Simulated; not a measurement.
Records of electronic-structure calculations.

```json
{"subject": "The puckered GeSe monolayer under a gate", "lattice_ang": [[4.247, 0.0, -0.0], [0.0, 3.9579, -0.0], [0.0, 0.0, 35.1918]], "atoms": [["Ge", 0.0417, 0.0, 0.4655], ["Se", 0.4583, 0.5, 0.4632], ["Se", 0.9583, 0.0, 0.5368], ["Ge", 0.5417, 0.5, 0.5345]], "method": "plane-wave DFT, PBE-D3(BJ), built-in PAW (and 1 further level or step)", "program": "unnamed code", "settings_of_one_run": "cutoff 420 eV, 34×36×1 k-mesh, Fermi-Dirac occupations, smearing width 0.02585 eV, 1 layers, stack puckered GeSe monolayer, gates one, above, added electrons 0, PAW set soft 2, distance from the layer to a gate 5 Å", "cost": "12 runs, 61 min in all on 4 threads of Arm Neoverse V2, shared host (the runs of this entry)", "notes": "Spin-orbit coupling is left out.", "results": {"gap_with_uncharged_gates": "1.12 eV", "gate_voltage_at_10x1e13_holes_per_cm2": "-7.96 V", "fermi_level_shift_at_10x1e13_holes_per_cm2": "-1.05 eV", "gate_voltage_at_10x1e13_electrons_per_cm2": "+7.15 V", "fermi_level_shift_at_10x1e13_electrons_per_cm2": "+0.83 eV", "total_capacitance_near_8x1e13_holes_per_cm2": "2.18 µF/cm²", "mean_quantum_capacitance_near_8x1e13_holes_per_cm2": "43 µF/cm²"}}
```

[Logs are printed without paths, hosts, clocks, repeated set-up lines and the standing remarks that a program may print on its own settings, such as how far it seeks lower states.]

[Hosts, paths, dates, database ids (printed as entryN), source tags and the programs' standing remarks are cut or masked in the printed files.]

[Maps of the electrostatic potential energy from the program leave out the sawtooth potential of an applied field or a dipole correction, so their vacuum need not be flat; planar profiles and work functions include it.]
